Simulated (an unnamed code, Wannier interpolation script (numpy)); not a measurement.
# 2H PdTe2 monolayer: intrinsic spin Hall effect, part 2 of 2

Aim: the intrinsic spin Hall conductivity of 2H PdTe2 monolayer and its change with filling.

unnamed code; PBE, plane waves, spinors with spin–orbit coupling; Wannier interpolation.

So far. Step 7 (Berry-phase sums): The model follows the run's bands within 1.5 eV of the Fermi energy to 25 meV r.m.s. and 90 meV at worst, inside the 50 and 400 meV that were set as limits. Step 7 (Berry-phase sums): On the meshes from coarse to fine the spin Hall component z:xy at 100 K reads 1.151, 1.180 and 1.179 (hbar/e) e²/h. The last step changes it by under 1 %, so at the Fermi energy the sum has settled for this model.

## (7) Berry-phase sums (continued)

T = 100 K, mesh [152, 152, 1]. Table of spin Hall conductivity, z:xy by shift of the Fermi energy, zero at the neutral filling:

```
shift of the Fermi energy (eV)  spin Hall conductivity, z:xy ((hbar/e) e²/h)
                         -1.50                                        -0.348
                         -1.40                                        -0.218
                         -1.30                                         0.048
                         -1.20                                         0.393
                         -1.10                                           0.6
                         -1.00                                          0.69
                         -0.90                                         0.726
                         -0.80                                         0.671
                         -0.65                                         0.577
                         -0.55                                         0.539
                         -0.45                                         0.526
                         -0.35                                         0.547
                         -0.25                                         0.612
                         -0.15                                         0.775
                         -0.05                                          1.06
                          0.00                                          1.18
                          0.05                                          1.21
                          0.15                                          1.15
                          0.25                                          1.18
                          0.35                                          1.14
                          0.45                                          1.06
                          0.55                                          1.07
                          0.65                                         0.937
                          0.80                                         0.814
                          0.90                                         0.457
                          1.00                                         0.009
                          1.10                                         0.004
                          1.20                                        -0.028
                          1.30                                        -0.014
                          1.40                                        -0.014
                          1.50                                        -0.014
```

Sign(Ω) log10(1 + |Ω|/Å²), Ω along z of the filled states over k along [1.0, 0.0, 0.0] and k along [0.0, 1.0, 0.0].

Values, 12 rows by 16 columns, each cell a mean:
```
-0.05  0.22  0.46  0.66  0.63  0.65  0.38  0.15 -0.16 -0.39 -0.60 -0.53 -0.34 -0.60 -0.47 -0.25
-0.37 -0.12  0.11  0.34  0.58  0.57  0.32  0.10 -0.13 -0.38 -0.60 -0.50 -0.18 -0.16 -0.46 -0.53
-0.62 -0.44 -0.13  0.01 -0.23 -0.44 -0.36 -0.12 -0.03 -0.33 -0.65 -0.53 -0.16 -0.13 -0.10 -0.43
-0.61 -0.69 -0.27  0.39  0.16 -0.24 -0.46 -0.59  0.38  0.26 -0.46 -0.66 -0.58 -0.48 -0.43 -0.54
-0.49 -0.49 -0.23  0.58  0.33  0.38  0.09  0.05  0.25  0.36  0.33 -0.25 -0.51 -0.50 -0.49 -0.48
-0.18 -0.15 -0.08  0.21  0.59  0.17  0.16 -0.01  0.03  0.04  0.29  0.28 -0.07 -0.15 -0.18 -0.20
 0.20  0.18  0.15  0.07 -0.28 -0.29 -0.04 -0.03  0.01 -0.16 -0.17 -0.59 -0.21  0.08  0.15  0.18
 0.48  0.49  0.50  0.51  0.25 -0.33 -0.36 -0.25 -0.05 -0.09 -0.38 -0.33 -0.58  0.23  0.49  0.49
 0.54  0.43  0.48  0.58  0.66  0.46 -0.26 -0.38  0.59  0.46  0.24 -0.16 -0.39  0.27  0.69  0.61
 0.43  0.10  0.13  0.16  0.53  0.65  0.33  0.03  0.12  0.36  0.44  0.23 -0.01  0.13  0.44  0.62
 0.53  0.46  0.16  0.18  0.50  0.60  0.38  0.13 -0.10 -0.32 -0.57 -0.58 -0.34 -0.11  0.12  0.37
 0.25  0.47  0.60  0.34  0.53  0.60  0.39  0.16 -0.15 -0.38 -0.65 -0.63 -0.66 -0.46 -0.22  0.05
```
Columns: k along [1.0, 0.0, 0.0] from -0.5 to 0.5; rows upwards: k along [0.0, 1.0, 0.0] from -0.5 to 0.5.

## (8) A changed input

This run tests a mistake that is easy to make.

Contents of berry.in:

```
seed = w
model = projections
fermi_energy = 1.56012
temperature = 100
threads = 4
meshes = 48 48 1  104 104 1
reduce_mesh = true
outer_window = -11.74 11.21
subspace_iterations = 15
spread_steps = 150
start = atomic
broadening = 0.05
use_projections = 2
frozen_window = 1.46 1.66
bands_file = bands.tsv
path = 0 0 0  0.5 -0 0  0.33333333 0.33333333 0  0 0 0
check_window = 1.5
```

Started as:

```bash
> python berry.py berry.in
```

Wall time 0.76 s (4 threads of AMD EPYC 9R45 (Zen 5), shared host); peak memory 0.12 GiB; 1.1 s of CPU time.

The run finished. A setting was moved off its sound value on purpose, so it serves as a test and not as the result.

The fault put into the input: d and f orbitals alone for bands with s and p character (use_projections = "2" and frozen_window = "1.46 1.66").

The two runs compared:

```
                                               quantity  this run  first run  difference
 miss along the path near the Fermi energy, r.m.s. (eV)    2.3898   0.024736        2.37
miss along the path near the Fermi energy, largest (eV)    4.2223   0.090105        4.13
                                      total spread (Å²)    16.203     45.861       -29.7
                 spin Hall conductivity ((hbar/e) e²/h)     0.002      1.179       -1.18
```

The two runs differ clearly in the miss along the path near the Fermi energy, r.m.s.: 2.39 eV against 0.0247 eV.

States near the Fermi energy mix d with s and p character, which a model of d functions alone can't follow. The s and p orbitals have to be projected too.

## (9) A variant

Contents of input.yaml:

```yaml
crystal:
  lattice:
    - [3.9498902396, 0.0, 0.0]
    - [-1.9749451198, 3.4207052896, 0.0]
    - [0.0, 0.0, 16.59]
  atoms:
    - { symbol: Pd, position: [0.0, 0.0, 0.5] }
    - { symbol: Te, position: [0.3333333333, 0.6666666667, 0.5902702494] }
    - { symbol: Te, position: [0.3333333333, 0.6666666667, 0.4097297506] }
kpoints:
  mp_grid: { grid: [6, 6, 1] }
scf:
  occupations: { method: fermi_dirac, width: 0.05 }
  n_extra_bands: 8
  max_iter: 120
hamiltonian:
  xc: pbe
magnetization:
  noncollinear: true
  spin_orbit: true
checkpoint:
  read: ck
output:
  wannier:
    kmesh: [4, 4, 1]
    projections:
      - { species: Pd, l: s, shell: 5 }
      - { species: Pd, l: d, shell: 4 }
      - { species: Te, l: s, shell: 5 }
    seedname: w
    disentanglement:
      window: [-11.74, 7.56]
      frozen_window: [-11.74, 0.56]
      conv_tol: 1.0e-07
      mix: 1.0
    minimise: true
    conv_tol: 1.0e-05
    max_iter: 1500
    write_tb: true
```

Started as:

```bash
> dft run input.yaml --threads 4 --pin off --max-ram 10240MiB --backend cpu --events-out ev --progress --plain --runs-dir out
```

Run time: 5.7 s. Hardware: 4 threads; peak memory 1.3 GiB.

The run ended with an error.

The program's message: “Error: <dir> frozen window holds 20 > num_wann = 16 bands at ik = 1 (ik counts from 0, the k-points of the .win, .mmn and .eig files from 1)”

The fault put into the input: no p orbitals.

With these orbitals left out, the frozen window holds more states than there are functions. The missing orbitals have to be projected too.

## (10) By hand

The log gives 275.2 (ħ/e) × S/cm for a cell 16.59 Å high. A sheet's conductance is that value times the height: 275.2 S/cm × 16.59×10⁻⁸ cm = 4.566×10⁻⁵ S. One quantum is e²/h = 3.874×10⁻⁵ S, so the sheet carries 1.179 (ħ/e) × e²/h, whatever the vacuum.

## (11) What came out

| Quantity | Value |
| --- | --- |
| spin Hall conductivity z:xy (spin:current,field) at 100 K | 1.179 (hbar/e) e²/h |
| Wannier functions | 28, miss along the path 25 meV r.m.s. near the Fermi energy |
| direct gap above the lowest 50 bands | open |
| Z₂ index of the sheet | 1 |

In words: The spin Hall conductivity z:xy is 1.18 (hbar/e) e²/h. Within ±1.0 eV this spin Hall component is largest in size, about 1.2, with the Fermi energy shifted by 0.05 eV, and it changes sign in that range; away from zero shift the mesh wasn't checked. The Z₂ index is 1: the filled bands are those of a quantum spin Hall system, with protected edge states across the direct gap. But these bands overlap the next ones in energy by 0.83 eV, so the system conducts: the index belongs to the lowest 50 bands, and no quantised response follows. Semilocal functionals can invert narrow gaps falsely. The curvature on the map reaches about 48 Å². Only the intrinsic part is computed; wherever there are carriers, scattering adds side-jump and skew parts of either sign.

[Logs and program files are shortened in this print: banners, set-up blocks, solver, clock and traceback lines can be left out without a mark of their own.]

[Logs are printed without paths, hosts, clocks, repeated set-up lines and the standing remarks that a program may print on its own settings, such as how far it seeks lower states.]

[Hosts, paths, dates, database ids (printed as entryN), source tags and the programs' standing remarks are cut or masked in the printed files.]

[Where a cell is said to come from a database of computed structures, the database is the Materials Project.]

[Lattice constants of own cells that a recipe calls measured were typed without a cited source.]
